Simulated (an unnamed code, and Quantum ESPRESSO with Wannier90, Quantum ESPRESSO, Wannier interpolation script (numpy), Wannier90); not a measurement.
# free-standing triangular Os monolayer, spacing 3.069 A: Hall conductivities by two programs

Aim: run one cell of free-standing triangular Os monolayer, spacing 3.069 A through two programs and see how far the Hall conductivities agree.

Main program and level: unnamed code, and Quantum ESPRESSO with Wannier90; PBE, plane waves, spinors with spin–orbit coupling; Wannier interpolation.

Report form: the programs' logs are mostly left out.

### Step 1. Starting point

The cell holds 1 atom: 1 Os. Cell: a = 3.069 Å, b = 3.069 Å, c = 14.000 Å, α = 90.0°, β = 90.0°, γ = 120.0°. model lattice. Vacuum lies along c.

 

### Step 2. SCF on spinors, the unnamed code

Anomalous and spin Hall currents need spin–orbit coupling here, so the states are spinors from the start. The run fixes the density and the energy scale for the windows of the Wannier step. With the coupling on, the direction of the moments lowers the symmetry and decides which components may be finite. A path through the zone is solved too, as a test for the model.

Starting order: parallel moments, majority spin along (0.00, 0.00, 1.00).

File input.yaml:

```yaml
crystal:
  lattice:
    - [3.069, 0.0, 0.0]
    - [-1.5345, 2.657832, 0.0]
    - [0.0, 0.0, 14.0]
  atoms:
    - { symbol: Os, position: [0.0, 0.0, 0.5], spin: 1.0, spin_axis: [0.0, 0.0, 1.0] }
kpoints:
  mp_grid: { grid: [8, 8, 1] }
  band_path:
    path:
      - [0.0, 0.0, 0.0]
      - [0.4999999975, 3.4e-09, 0.0]
      - [0.3333333317, 0.3333333384, 0.0]
      - [0.0, 0.0, 0.0]
    npoints: 15
scf:
  occupations: { method: fermi_dirac, width: 0.05 }
  n_extra_bands: 12
  max_iter: 120
hamiltonian:
  xc: pbe
  pseudopotentials: { kind: nc_fr }
magnetization:
  noncollinear: true
  spin_orbit: true
basis:
  ecutwfc: 810.0
output:
  write_bands: true
  eigenvalues: true
checkpoint:
  write: ck
```

Run with:

```console
dft run input.yaml --threads 2 --pin off --max-ram 6144MiB --backend cpu --events-out ev --progress --plain --runs-dir out
```

Elapsed: 43 s, on 2 threads of Arm Neoverse V1, shared host; peak memory 0.67 GiB.

This step gave:

```yaml
fermi_energy: -1.230 eV
magnetization: 2.057 μB
```

The run ends ferromagnetic, in the typed pattern.

The cutoff lies under the one recommended for these potentials, to save time; total energies need not be converged at it.

### Step 3. Wannier functions

Hall sums need up to millions of k-points, far too many to solve directly. Wannier functions carry the Hamiltonian from a coarse mesh to any point. States in the frozen window are kept exactly on the mesh, and the wide outer window gives the s and p orbitals states to project on.

Trial orbitals: Os 6s, Os 6p and Os 5d (18 spinor functions). The windows are counted from the Fermi energy of the run before: outer to 38.0 eV above it, frozen to 3.0 eV.

input.yaml, the sections that differ from step 2:

```yaml
kpoints:
  mp_grid: { grid: [8, 8, 1] }
checkpoint:
  read: ck
  post_process_only: true
output:
  wannier:
    kmesh: [5, 5, 1]
    projections:
      - { species: Os, l: s, shell: 6 }
      - { species: Os, l: p, shell: 6 }
      - { species: Os, l: d, shell: 5 }
    seedname: w
    disentanglement:
      window: [-7.07, 36.77]
      frozen_window: [-7.07, 1.77]
      conv_tol: 1.0e-07
      mix: 1.0
    minimise: true
    conv_tol: 1.0e-05
    max_iter: 1500
    write_tb: true
    ahc: { kmesh: [20, 20, 1], sigma_tolerance_s_per_cm: 10.0 }
# crystal, scf, hamiltonian, magnetization, basis: as in step 2
```

It took 3.9 min on 2 threads; peak memory 1.6 GiB; 7.6 min of CPU time.

Numbers from this step:

| Quantity | Value |
| --- | --- |
| gauge-invariant spread | 17.16 Å² |
| total spread | 21.66 Å² |
| line searches of the spread | 80 |
| subspace iterations | 66 |
| mean miss of frozen states between mesh points | 0.03352 eV |

### Step 4. Sums over the zone

Now the model is summed over the zone. Several meshes show the convergence; the finer ones use the symmetry of the state to skip equivalent points.

A script picks the subspace from the projections, lowers the spread by a short descent, and takes spin and orbital operators from the orthonormalised projections. Pairs of states closer than 0.02 eV are damped in the spin and orbital sums (the key broadening serves the optics alone). Meshes are rounded to multiples of the Wannier mesh, and the results are averaged over the point group, which imposes its zeros and equalities. The tops of the windows are set anew from the energies on the Wannier mesh. The key l_leaves_out drops the listed p shells from the orbital operator. The cell holds 14.0 Å along the normal, vacuum included. Logs give S/cm of that cell; tables and results give the sheet's conductance, and components with a current or field along the normal have no meaning. The axis is that of the majority spin, which the programs print as a positive magnetization.

File berry.in:

```
seed = w
model = projections
fermi_energy = -1.23032
temperature = 200
threads = 2
electrons = 8
moments = 0.000 0.000 1.401
meshes = 60 60 1  130 130 1  195 195 1
reduce_mesh = true
outer_window = -7.07 36.73
frozen_window = -7.07 1.77
subspace_iterations = 15
spread_steps = 150
start = atomic
l_leaves_out = 2  # p shells of the metals
broadening = 0.2
plane = -0.5 -0.5 -0.0  1 0 0  0 1 0
plane_points = 61
node_window = 0.2
node_mesh = 14
tight_binding_limit = true
bands_file = bands.tsv
path = 0 0 0  0.5 3.4e-09 0  0.33333333 0.33333334 0  0 0 0
check_window = 1.5
```

Run with:

```console
python berry.py berry.in
```

Wall time 12 s (2 threads); peak memory 0.38 GiB; 15 s of CPU time.

The model follows the run's bands within 1.5 eV of the Fermi energy to 31 meV r.m.s. and 220 meV at worst, inside the 50 and 400 meV that were set as limits.

On the meshes from coarse to fine the Hall conductance at 200 K reads -0.815, -0.853 and -0.838 e²/h. The last step changes it by about 2 %, so at the Fermi energy the sum has settled for this model.

On the meshes from coarse to fine the spin Hall component z:xy at 200 K reads 0.109, 0.095 and 0.100 (hbar/e) e²/h. The value is small, and the last step changes it by about 0.005.

T = 200 K, mesh [195, 195, 1]. Table of anomalous Hall conductivity, xy by shift of the Fermi energy, zero at the neutral filling:

| shift of the Fermi energy (eV) | anomalous Hall conductivity, xy (e²/h) |
| --- | --- |
| -1.50 | 0.201 |
| -1.40 | 0.079 |
| -1.30 | 0.877 |
| -1.20 | 0.665 |
| -1.10 | -0.681 |
| -1.00 | -0.455 |
| -0.90 | -0.164 |
| -0.80 | 0.423 |
| -0.65 | -0.615 |
| -0.55 | -2.77 |
| -0.45 | -4.03 |
| -0.35 | -3.79 |
| -0.25 | -1.17 |
| -0.15 | 0.461 |
| -0.05 | -0.36 |
| 0.00 | -0.838 |
| 0.05 | -0.895 |
| 0.15 | -0.572 |
| 0.25 | 0.298 |
| 0.35 | -0.784 |
| 0.45 | -1.81 |
| 0.55 | -3.12 |
| 0.65 | -4.35 |
| 0.80 | -4.68 |
| 0.90 | -3.21 |
| 1.00 | -1.20 |
| 1.10 | -0.781 |
| 1.20 | -0.991 |
| 1.30 | -1.54 |
| 1.40 | -1.57 |
| 1.50 | -1.10 |

T = 200 K, mesh [195, 195, 1]. The spin Hall conductivity, z:xy by shift of the Fermi energy, zero at the neutral filling:

| shift of the Fermi energy (eV) | spin Hall conductivity, z:xy ((hbar/e) e²/h) |
| --- | --- |
| -1.50 | 0.02 |
| -1.35 | -0.155 |
| -1.20 | 0.879 |
| -1.05 | 2.40 |
| -0.95 | 1.64 |
| -0.80 | 0.758 |
| -0.65 | 0.401 |
| -0.50 | 0.198 |
| -0.35 | 0.026 |
| -0.20 | 0.127 |
| -0.05 | 0.144 |
| 0.00 | 0.1 |
| 0.05 | 0.121 |
| 0.20 | 0.159 |
| 0.35 | 0.389 |
| 0.50 | 0.734 |
| 0.65 | 1.31 |
| 0.80 | 0.248 |
| 0.95 | 0.712 |
| 1.05 | 1.05 |
| 1.20 | 1.36 |
| 1.35 | 1.55 |
| 1.50 | 1.07 |

### Step 5. Self-consistent run, Quantum ESPRESSO

The second program starts from the same cell and the same pattern of moments (typed as fractions of the valence charge, somewhat larger).

Starting order: parallel moments, majority spin along (0.00, 0.00, 1.00).

File scf.in:

```
&control
  calculation = 'scf', prefix = 'w', outdir = './tmp', pseudo_dir = './pseudo'
/
&system
  ibrav = 0, nat = 1, ntyp = 1
  ecutwfc = 63
  occupations = 'smearing', smearing = 'fd', degauss = 0.003675
  nbnd = 29
  noncolin = .true., lspinorb = .true.
  starting_magnetization(1) = 0.094, angle1(1) = 0.0000, angle2(1) = 0.0000
/
&electrons
  conv_thr = 1e-09, mixing_beta = 0.4, mixing_mode = 'plain', electron_maxstep = 100
/
CELL_PARAMETERS angstrom
 3.06900000 0.00000000 0.00000000
 -1.53450000 2.65783200 0.00000000
 0.00000000 0.00000000 14.00000000
ATOMIC_SPECIES
 Os 1.0 Os.upf
ATOMIC_POSITIONS crystal
 Os 0.00000000 0.00000000 0.50000000
K_POINTS automatic
 8 8 1 0 0 0
```

Run with:

```console
OMP_NUM_THREADS=1 mpirun -n 2 pw.x -nk 2 -in scf.in > scf.out
```

This step gave:

| Quantity | Value |
| --- | --- |
| Fermi energy | -1.220 eV |
| magnetization | 0, 0, 2.08 μB |
| absolute magnetization | 2.12 μB |

The run ends ferromagnetic, in the typed pattern.

### Step 6. States on the Wannier mesh

This interface needs every point of a uniform mesh, without symmetry, and many empty states for the outer window.

File nscf.in:

```
&control
  calculation = 'nscf', prefix = 'w', outdir = './tmp', pseudo_dir = './pseudo', verbosity = 'low'
/
&system
  ibrav = 0, nat = 1, ntyp = 1
  ecutwfc = 63
  occupations = 'smearing', smearing = 'fd', degauss = 0.003675
  nbnd = 89
  noncolin = .true., lspinorb = .true.
  starting_magnetization(1) = 0.094, angle1(1) = 0.0000, angle2(1) = 0.0000
  nosym = .true., noinv = .true.
/
&electrons
  conv_thr = 1e-09, mixing_beta = 0.4, mixing_mode = 'plain', electron_maxstep = 100, diago_full_acc = .true.
/
CELL_PARAMETERS angstrom
 3.06900000 0.00000000 0.00000000
 -1.53450000 2.65783200 0.00000000
 0.00000000 0.00000000 14.00000000
ATOMIC_SPECIES
 Os 1.0 Os.upf
ATOMIC_POSITIONS crystal
 Os 0.00000000 0.00000000 0.50000000
K_POINTS crystal
25
 0.0000000000 0.0000000000 0.0000000000 0.04000000
 0.0000000000 0.2000000000 0.0000000000 0.04000000
 0.0000000000 0.4000000000 0.0000000000 0.04000000
 ... (the rest of the uniform mesh)
```

Run with:

```console
OMP_NUM_THREADS=1 mpirun -n 2 pw.x -nk 2 -in nscf.in > nscf.out
```

### Step 7. Overlaps, projections and spin matrices

Overlaps between neighbouring points give spreads and the position operator; the spin matrices serve the spin current.

File pw2wan.in:

```
&inputpp
  outdir = './tmp', prefix = 'w', seedname = 'w'
  write_mmn = .true., write_amn = .true., write_spn = .true., spn_formatted = .true.
/
```

Run with:

```console
OMP_NUM_THREADS=1 mpirun -n 2 pw2wannier90.x -in pw2wan.in > pw2wannier90.out
```

### Step 8. Wannier90

Wannier90 first disentangles the subspace, then fixes the gauge.

File w.win:

```
num_wann = 18
num_bands = 81
exclude_bands = 1-8
dis_win_max = 26.43
dis_froz_max = 1.78
dis_num_iter = 200
dis_conv_tol = 1e-7
dis_mix_ratio = 0.8
num_iter = 200
conv_tol = 1e-6
conv_window = 4
num_print_cycles = 50
guiding_centres = true
spinors = true
spn_formatted = true
write_u_matrices = true
begin projections
f=0.000000,0.000000,0.500000:s;p;d
end projections
begin unit_cell_cart
ang
 3.06900000 0.00000000 0.00000000
 -1.53450000 2.65783200 0.00000000
 0.00000000 0.00000000 14.00000000
end unit_cell_cart
begin atoms_frac
Os 0.00000000 0.00000000 0.50000000
end atoms_frac
mp_grid = 5 5 1
begin kpoints
 0.0000000000 0.0000000000 0.0000000000
 0.0000000000 0.2000000000 0.0000000000
 0.0000000000 0.4000000000 0.0000000000
 ... (the rest of the uniform mesh)
end kpoints
```

Run with:

```console
OMP_NUM_THREADS=1 mpirun -n 2 wannier90.x w > wannier90.out
```

Read from the output:

```yaml
gauge_invariant_spread: 18.57 Å²
diagonal_spread: 0.01395 Å²
off_diagonal_spread: 5.007 Å²
total_spread: 23.59 Å²
```

Interpolated by postw90 (geninterp) along a path through the zone, the model misses the run's bands near the Fermi energy by 23 meV r.m.s. (158 meV at most).

### Step 9. Berry-phase sums

The same sums are made on Wannier90's model.

A script takes Wannier90's subspace and gauge as they are, with no iterations of its own, and reads the exact spin matrices. Pairs of states closer than 0.02 eV are damped in the spin and orbital sums (the key broadening serves the optics alone). Meshes are rounded to multiples of the Wannier mesh, and the results are averaged over the point group, which imposes its zeros and equalities. The key l_leaves_out drops the listed p shells from the orbital operator. The cell holds 14.0 Å along the normal, vacuum included. Logs give S/cm of that cell; tables and results give the sheet's conductance, and components with a current or field along the normal have no meaning. The axis is that of the majority spin, which the programs print as a positive magnetization.

File berry.in:

```
seed = w
model = wannier90
reduce_mesh = true
fermi_energy = -1.22036
temperature = 200
threads = 2
electrons = 8
moments = 0.000 -0.000 1.782
meshes = 60 60 1  130 130 1  195 195 1
outer_window = -7.11 26.43
frozen_window = -7.11 1.78
l_leaves_out = 2  # p shells of the metals
broadening = 0.05
plane = -0.5 -0.5 -0.0  1 0 0  0 1 0
plane_points = 61
node_window = 0.2
node_mesh = 14
```

Run with:

```console
python berry.py berry.in
```

The job ended after 5.5 s (2 threads; peak memory 0.16 GiB).

The model follows the run's bands within 1.5 eV of the Fermi energy to 23 meV r.m.s. and 158 meV at worst, inside the 50 and 400 meV that were set as limits.

On the meshes from coarse to fine the Hall conductance at 200 K reads -0.819, -0.862 and -0.795 e²/h. The last step changes it by about 8 %.

On the meshes from coarse to fine the spin Hall component z:xy at 200 K reads 0.233, 0.241 and 0.246 (hbar/e) e²/h. The last step changes it by about 2 %, so at the Fermi energy the sum has settled for this model.

### Step 10. The two chains compared

Potentials: norm-conserving in the unnamed code, norm-conserving in Quantum ESPRESSO (the same PseudoDojo files). Cutoffs 810 and 857.2 eV, self-consistent meshes 8×8×1 and 8×8×1, smearing 0.05 and 0.05 eV.

| quantity | unnamed code | Quantum ESPRESSO |
| --- | --- | --- |
| Hall conductivity, xy (e²/h) | -0.838 | -0.795 |
| spin Hall conductivity ((hbar/e) e²/h) | 0.1 | 0.246 |
| miss along the path near the Fermi energy, r.m.s. (eV) | 0.03098 | 0.023 |

The runs together. The anomalous Hall conductivity by shift of the Fermi energy, zero at the neutral filling:

| shift of the Fermi energy (eV) | unnamed code (e²/h) | Quantum ESPRESSO (e²/h) |
| --- | --- | --- |
| -1.50 | 0.201 | -0.44 |
| -1.35 | 0.688 | 1.19 |
| -1.20 | 0.665 | 1.13 |
| -1.05 | -0.371 | -0.242 |
| -0.95 | -0.186 | -0.279 |
| -0.80 | 0.423 | -0.033 |
| -0.65 | -0.615 | -0.503 |
| -0.50 | -3.81 | -3.76 |
| -0.35 | -3.79 | -3.87 |
| -0.20 | 0.097 | 0.256 |
| -0.05 | -0.36 | -0.804 |
| 0.00 | -0.838 | -0.795 |
| 0.05 | -0.895 | -0.965 |
| 0.20 | -0.057 | -0.893 |
| 0.35 | -0.784 | -1.26 |
| 0.50 | -2.33 | -2.14 |
| 0.65 | -4.35 | -4.37 |
| 0.80 | -4.68 | -4.83 |
| 0.95 | -2.06 | -1.80 |
| 1.05 | -0.859 | -0.885 |
| 1.20 | -0.991 | -1.03 |
| 1.35 | -1.65 | -1.54 |
| 1.50 | -1.10 | -0.825 |

### Step 11. By hand

The log gives -220.0 S/cm for a cell 14.00 Å high. A sheet's conductance is that value times the height: -220.0 S/cm × 14.00×10⁻⁸ cm = -3.080×10⁻⁵ S. One quantum is e²/h = 3.874×10⁻⁵ S, so the sheet carries -0.795 e²/h, whatever the vacuum.

### Step 12. What came out

```json
{
 "Hall conductivity, xy, the unnamed code": "-0.838 e²/h",
 "Hall conductivity, xy, Quantum ESPRESSO": "-0.795 e²/h",
 "spin Hall conductivity, the unnamed code": "0.1 (hbar/e) e²/h",
 "spin Hall conductivity, Quantum ESPRESSO": "0.246 (hbar/e) e²/h"
}
```

In words: The Hall conductivities, -0.838 and -0.795, differ by 5.1 % of the larger, which lies inside the last mesh step of the sums (0.067), so no difference between the programs is shown. The spin Hall conductivities, 0.1 and 0.246, differ by 59 % of the larger, more than the last mesh step of either sum. The cause can lie in the models or in the self-consistent states themselves; these runs don't tell which. In doubt for the unnamed code: the spin Hall value (on the coarsest mesh the averaging over the point group removed a part that isn't small against it; on a common mesh the model from a second program gives 0.246 against 0.1 for one component). A shift of the Fermi energy by ±0.1 eV moves the largest component of the unnamed-code model between -0.895 and 0.394 e²/h, so doping, disorder or another functional can change it much. Leaving out the off-diagonal position elements (the tight-binding limit) moves the Hall vector by 2.9 %. In doubt for Quantum ESPRESSO: the spin Hall value (on the coarsest mesh the averaging over the point group removed a part that isn't small against it; on a common mesh the model from a second program gives 0.1 against 0.246 for one component). Over the scan the two curves (xy) lie furthest apart at a shift of 0.30 eV (0.185 against -1.13), which is 27 % of the larger curve's peak. Both models are summed by one script on like meshes, so this tests the states and the Wannier functions, not the sum. The spin operators differ too: projected for the unnamed code, exact for Quantum ESPRESSO. The self-consistent runs give net moments of 2.06 and 2.08 μB a cell. In the results only the spin Hall component with the spin along the moments is given; where spin–orbit splittings are small, it also hangs on the damping of close pairs (0.02 eV here). Only the intrinsic part is computed; wherever there are carriers, scattering adds side-jump and skew parts of either sign. The typed magnetic state was kept; it was not shown to be the lowest, and a real sample may order otherwise. The atoms were not relaxed.

[Logs and program files are shortened in this print: banners, set-up blocks, solver, clock and traceback lines can be left out without a mark of their own.]

[Logs are printed without paths, hosts, clocks, repeated set-up lines and the standing remarks that a program may print on its own settings, such as how far it seeks lower states.]

[Hosts, paths, dates, database ids (printed as entryN), source tags and the programs' standing remarks are cut or masked in the printed files.]

[Where a cell is said to come from a database of computed structures, the database is the Materials Project.]

[Lattice constants of own cells that a recipe calls measured were typed without a cited source.]

[This study's Quantum ESPRESSO runs used version 7.5.]
